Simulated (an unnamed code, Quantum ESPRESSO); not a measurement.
# Ballistic transmission: Ga chain with one atom pushed 1.0 Å aside at constant bond length, part 3 of 4

Aim: the zero-bias transmission with pwcond for this junction: Ga chain with one atom pushed 1.0 Å aside at constant bond length.

Quantum ESPRESSO 7.5; plane-wave DFT, PBEsol, GBRV ultrasoft pseudopotentials; cross-check by the unnamed code with PAW datasets.

So far. Step 2 (SCF with pw.x): The run needed 20 iterations to bring the estimated error under 1e-07 Ry; the largest force on any atom, held or free, is 0.12 eV/Å. Step 3 (Transmission with pwcond.x): At no point does T exceed the number of channels.

## (4) Transmission with pwcond.x, with ewind = 2.0 and epsproj = 0.001

Level of this step: transmission by pwcond, lead and junction from one cell; plane-wave DFT, PBEsol, GBRV ultrasoft pseudopotentials (Quantum ESPRESSO).

How much does a setting matter? One run is repeated with a change.

cond.w.in

```
&inputcond
  outdir = './out'
  prefixt = 'scf'
  tran_file = 'cond.w.dat'
  bdl = 0.6800000000
  bds = 3.6855308853
  ikind = 1
  ewind = 2.0
  epsproj = 0.001
  nz1 = 7
  energy0 = 2.0
  denergy = -0.1
/
1
  0.00000000 0.00000000 1.00000000
41
```

The run is started by

```
$ OMP_NUM_THREADS=1 mpirun -n 4 pwcond.x -in cond.w.in > cond.w.out
```

What it wrote:

```text
[banner, memory and clock lines left out]
Program PWCOND v.7.5 starts
[citation notice left out]

[...]
./out/scf.save/

[...]
negative rho (up, down):  1.921E-04 0.000E+00
     Reading collected, re-writing distributed wavefunctions

===== INPUT FILE containing all the regions =====

     GEOMETRY:

     lattice parameter (alat)  =      14.1729  a.u.
     the volume                =   10492.5355 (a.u.)^3
     the cross section         =     200.8724 (a.u.)^2
     l of the unit cell        =       3.6855 (alat)
     number of atoms/cell      =           11
     number of atomic types    =            1

     crystal axes: (cart. coord. in units of alat)
               a(1) = (  1.0000  0.0000  0.0000 )
               a(2) = (  0.0000  1.0000  0.0000 )
               a(3) = (  0.0000  0.0000  3.6855 )

   Cartesian axes

     site n.     atom                  positions (alat units)
          1        Ga     tau(  1)=(  0.5000  0.5000  3.6855  )
          2        Ga     tau(  2)=(  0.5000  0.5000  0.3400  )
          3        Ga     tau(  3)=(  0.5000  0.5000  0.6800  )
          4        Ga     tau(  4)=(  0.5000  0.5000  1.0200  )
          5        Ga     tau(  5)=(  0.5000  0.5000  1.3600  )
          6        Ga     tau(  6)=(  0.6333  0.5000  1.6728  )
          7        Ga     tau(  7)=(  0.5000  0.5000  1.9855  )
          8        Ga     tau(  8)=(  0.5000  0.5000  2.3255  )
          9        Ga     tau(  9)=(  0.5000  0.5000  2.6655  )
         10        Ga     tau( 10)=(  0.5000  0.5000  3.0055  )
         11        Ga     tau( 11)=(  0.5000  0.5000  3.3455  )

     nr1s                      =           54
     nr2s                      =           54
     nr3s                      =          200
     nr1sx                     =           54
     nr2sx                     =           54
     nr3sx                     =          200
     nr1                       =           60
     nr2                       =           60
     nr3                       =          225
     nr1x                      =           60
     nr2x                      =           60
     nr3x                      =          225

 _______________________________
  Radii of nonlocal spheres:

     type       ibeta     ang. mom.          radius (alat units)
       Ga         1         0                    0.1285
       Ga         2         0                    0.1285
       Ga         3         1                    0.1285
       Ga         4         1                    0.1285
       Ga         5         2                    0.1285
       Ga         6         2                    0.1285
----- General information -----

--- T calc. with identical leads (ikind=1) ---

     nrx                       =           54
     nry                       =           54
     nz1                       =            7

     energy0               =         2.0E+00
     denergy               =        -1.0E-01
     nenergy               =         41
     ecut2d                =         3.4E+01
     ewind                 =         2.0E+00
     epsproj               =         1.0E-03

     number of k_|| points=    1
                       cryst. coord.
        k(    1) = (   0.0000000   0.0000000), wk =   1.0000000
----- Information about left/right lead -----

     nocros                   =           18
     noins                    =           18
     norb                     =           54
     norbf                    =          180
     nrz                      =           37

      iorb      type   ibeta   ang. mom.   m       position (alat)
        1        1       1        0        1   taunew(   1)=(  0.5000  0.5000  0.0000)
        2        1       2        0        1   taunew(   2)=(  0.5000  0.5000  0.0000)
[...]
54        1       6        2        5   taunew(  54)=(  0.5000  0.5000  0.6800)
    k slab    z(k)  z(k+1)     crossing(iorb=1,norb)
    1   0.0000 0.0184 0.0184   111111111111111111000000000000000000000000000000000000
    2   0.0184 0.0368 0.0184   111111111111111111000000000000000000000000000000000000
[...]
37   0.6616 0.6800 0.0184   000000000000000000000000000000000000111111111111111111
----- Information about scattering region -----

     noins                    =          144
     norb                     =          180
     norbf                    =          180
     nrz                      =          163

      iorb      type   ibeta   ang. mom.   m       position (alat)
        1        1       1        0        1   taunew(   1)=(  0.5000  0.5000  0.0000)
        2        1       2        0        1   taunew(   2)=(  0.5000  0.5000  0.0000)
[...]
180        1       6        2        5   taunew( 180)=(  0.5000  0.5000  3.0055)
 ngper, shell number =          545          70
 ngper, n2d =          545          74
---  E-Ef =    2.0000000  k =    0.0000000   0.0000000
---  ie =          1  ik =          1
 Nchannels of the left tip =            3
 Right moving states:
   k1(2pi/a)   k2(2pi/a)   E-Ef (eV)
   0.2554973   0.0000024   2.0000000
  -0.3898510   0.0000021   2.0000000
  -0.3898510   0.0000021   2.0000000
 Left moving states:
   k1(2pi/a)   k2(2pi/a)   E-Ef (eV)
  -0.2554972   0.0000024   2.0000000
   0.3898510   0.0000021   2.0000000
   0.3898510   0.0000021   2.0000000

 to transmit
 Band j to band i transmissions and reflections:
    j         i     |T_ij|^2    |R_ij|^2

    1 -->     1     0.40702     0.08067
    1 -->     2     0.48781     0.00027
    1 -->     3     0.01640     0.00784
   Total T_j, R_j =    0.91123  0.08877

    2 -->     1     0.48936     0.00785
    2 -->     2     0.38051     0.00296
    2 -->     3     0.03251     0.08681
   Total T_j, R_j =    0.90238  0.09762

    3 -->     1     0.01645     0.00026
    3 -->     2     0.03251     0.00013
    3 -->     3     0.94776     0.00289
   Total T_j, R_j =    0.99672  0.00328

E-Ef(ev), T(x2 spins) =    2.0000000   5.6206442
---  E-Ef =    1.9000000  k =    0.0000000   0.0000000
---  ie =          2  ik =          1
 Nchannels of the left tip =            3
 Right moving states:
   k1(2pi/a)   k2(2pi/a)   E-Ef (eV)
   0.2487776   0.0000023   1.9000000
  -0.4044316   0.0000021   1.9000000
  -0.4044316   0.0000021   1.9000000
 Left moving states:
   k1(2pi/a)   k2(2pi/a)   E-Ef (eV)
  -0.2487776   0.0000023   1.9000000
   0.4044316   0.0000021   1.9000000
   0.4044316   0.0000021   1.9000000

 to transmit
 Band j to band i transmissions and reflections:
    j         i     |T_ij|^2    |R_ij|^2

    1 -->     1     0.37252     0.08415
    1 -->     2     0.52578     0.00012
    1 -->     3     0.01256     0.00488
   Total T_j, R_j =    0.91085  0.08915

    2 -->     1     0.52692     0.00488
    2 -->     2     0.37539     0.00167
    2 -->     3     0.02203     0.06912
   Total T_j, R_j =    0.92433  0.07567

    3 -->     1     0.01259     0.00012
    3 -->     2     0.02203     0.00006
    3 -->     3     0.96357     0.00163
   Total T_j, R_j =    0.99819  0.00181

E-Ef(ev), T(x2 spins) =    1.9000000   5.6667429
---  E-Ef =    1.8000000  k =    0.0000000   0.0000000
---  ie =          3  ik =          1
 Nchannels of the left tip =            3
 Right moving states:
   k1(2pi/a)   k2(2pi/a)   E-Ef (eV)
   0.2420275   0.0000023   1.8000000
  -0.4193004   0.0000021   1.8000000
  -0.4193004   0.0000021   1.8000000
 Left moving states:
   k1(2pi/a)   k2(2pi/a)   E-Ef (eV)
  -0.2420275   0.0000023   1.8000000
   0.4193004   0.0000021   1.8000000
   0.4193004   0.0000021   1.8000000

 to transmit
 Band j to band i transmissions and reflections:
    j         i     |T_ij|^2    |R_ij|^2

    1 -->     1     0.34084     0.08756
    1 -->     2     0.55863     0.00007
    1 -->     3     0.00886     0.00404
   Total T_j, R_j =    0.90833  0.09167

    2 -->     1     0.55901     0.00404
    2 -->     2     0.36570     0.00090
    2 -->     3     0.01405     0.05631
   Total T_j, R_j =    0.93875  0.06125

    3 -->     1     0.00887     0.00006
    3 -->     2     0.01405     0.00003
    3 -->     3     0.97611     0.00088
   Total T_j, R_j =    0.99902  0.00098

E-Ef(ev), T(x2 spins) =    1.8000000   5.6922221
[... further energies and points left out ...]
---  E-Ef =   -1.8000000  k =    0.0000000   0.0000000
---  ie =         39  ik =          1
 Nchannels of the left tip =            1
 Right moving states:
   k1(2pi/a)   k2(2pi/a)   E-Ef (eV)
  -0.0290497   0.0000013  -1.8000000
 Left moving states:
   k1(2pi/a)   k2(2pi/a)   E-Ef (eV)
   0.0290497   0.0000013  -1.8000000

 to transmit
 Band j to band i transmissions and reflections:
    j         i     |T_ij|^2    |R_ij|^2

    1 -->     1     0.91371     0.08629
   Total T_j, R_j =    0.91371  0.08629

E-Ef(ev), T(x2 spins) =   -1.8000000   1.8274102
---  E-Ef =   -1.9000000  k =    0.0000000   0.0000000
---  ie =         40  ik =          1
 Nchannels of the left tip =            1
 Right moving states:
   k1(2pi/a)   k2(2pi/a)   E-Ef (eV)
  -0.0377434   0.0000013  -1.9000000
 Left moving states:
   k1(2pi/a)   k2(2pi/a)   E-Ef (eV)
   0.0377434   0.0000013  -1.9000000

 to transmit
 Band j to band i transmissions and reflections:
    j         i     |T_ij|^2    |R_ij|^2

    1 -->     1     0.92541     0.07459
   Total T_j, R_j =    0.92541  0.07459

E-Ef(ev), T(x2 spins) =   -1.9000000   1.8508101
---  E-Ef =   -2.0000000  k =    0.0000000   0.0000000
---  ie =         41  ik =          1
 Nchannels of the left tip =            1
 Right moving states:
   k1(2pi/a)   k2(2pi/a)   E-Ef (eV)
  -0.0464914   0.0000012  -2.0000000
 Left moving states:
   k1(2pi/a)   k2(2pi/a)   E-Ef (eV)
   0.0464914   0.0000012  -2.0000000

 to transmit
 Band j to band i transmissions and reflections:
    j         i     |T_ij|^2    |R_ij|^2

    1 -->     1     0.93455     0.06545
   Total T_j, R_j =    0.93455  0.06545

E-Ef(ev), T(x2 spins) =   -2.0000000   1.8690998
   T_tot     2.00000      0.56206E+01
   T_tot     1.90000      0.56667E+01
   T_tot     1.80000      0.56922E+01
   T_tot     1.70000      0.57027E+01
   T_tot     1.60000      0.57019E+01
   T_tot     1.50000      0.56921E+01
   T_tot     1.40000      0.56740E+01
   T_tot     1.30000      0.53259E+01
   T_tot     1.20000      0.56252E+01
   T_tot     1.10000      0.55905E+01
   T_tot     1.00000      0.55500E+01
   T_tot     0.90000      0.55038E+01
   T_tot     0.80000      0.54516E+01
   T_tot     0.70000      0.53934E+01
   T_tot     0.60000      0.53290E+01
   T_tot     0.50000      0.52585E+01
   T_tot     0.40000      0.51821E+01
   T_tot     0.30000      0.51011E+01
   T_tot     0.20000      0.50180E+01
   T_tot     0.10000      0.49312E+01
   T_tot    -0.00000      0.48213E+01
   T_tot    -0.10000      0.46159E+01
   T_tot    -0.20000      0.34506E+01
   T_tot    -0.30000      0.58270E+00
   T_tot    -0.40000      0.81879E+00
   T_tot    -0.50000      0.10126E+01
   T_tot    -0.60000      0.11708E+01
   T_tot    -0.70000      0.12997E+01
   T_tot    -0.80000      0.14054E+01
   T_tot    -0.90000      0.14928E+01
   T_tot    -1.00000      0.15661E+01
   T_tot    -1.10000      0.16284E+01
   T_tot    -1.20000      0.16823E+01
   T_tot    -1.30000      0.17275E+01
   T_tot    -1.40000      0.84709E+00
   T_tot    -1.50000      0.00000E+00
   T_tot    -1.60000      0.17313E+01
   T_tot    -1.70000      0.17946E+01
   T_tot    -1.80000      0.18274E+01
   T_tot    -1.90000      0.18508E+01
   T_tot    -2.00000      0.18691E+01

[...]
```

The changed values were drawn from a wide range, not chosen for quality; the comparison shows what they did here together.

Beside the run it was changed from:

| quantity | this run | unchanged run | difference |
| --- | --- | --- | --- |
| transmission at the Fermi level, one spin | 2.411 | 2.421 | -0.010 |
| lead channels at the Fermi level, one spin | 3 | 3 | 0 |

Over all energies T moves by up to 0.30, at -1.4 eV.

The physical values in this table move by up to 0.43 %.

## (5) The open system, with kind = 1

One more run, with a changed input.

cond.bad.in

```
&inputcond
  outdir = './out'
  prefixt = 'scf'
  tran_file = 'cond.bad.dat'
  bdl = 0.6800000000
  bds = 3.6855308853
  ikind = 1
  ewind = 4.0
  epsproj = 1e-05
  nz1 = 7
  kind = 1
  energy0 = 2.0
  denergy = -0.1
/
1
  0.00000000 0.00000000 1.00000000
41
```

The run is started by

```
$ OMP_NUM_THREADS=1 mpirun -n 4 pwcond.x -in cond.bad.in > cond.bad.out
```

What it wrote:

```text
[banner, memory and clock lines left out]
Program PWCOND v.7.5 starts

          URL

 %%%%%%%%%%%%%%%%%%%%%%%%%%%%%%%%%%%%%%%%%%%%%%%%%%%%%%%%%%%%%%%%%%%%%%%%%%%%%%
     Error in routine do_cond (5010):
     reading inputcond namelist
 %%%%%%%%%%%%%%%%%%%%%%%%%%%%%%%%%%%%%%%%%%%%%%%%%%%%%%%%%%%%%%%%%%%%%%%%%%%%%%

     stopping ...
[the rest left out]
```

The input was rejected at the start.

A key was misspelt on purpose.

The message: “do_cond (5010): reading inputcond namelist”. The namelist reader stops at a key that the namelist doesn't hold; the line has to be put right or, where the proper key already stands in the input, deleted.

(Part 3 of 4 ends here.)

[Logs are printed without paths, hosts, clocks, repeated set-up lines and the standing remarks that a program may print on its own settings, such as how far it seeks lower states.]

[Hosts, paths, dates, database ids (printed as entryN), source tags and the programs' standing remarks are cut or masked in the printed files.]

[Maps of the electrostatic potential energy from the unnamed code leave out the sawtooth potential of an applied field or a dipole correction, so their vacuum need not be flat; planar profiles and work functions include it.]
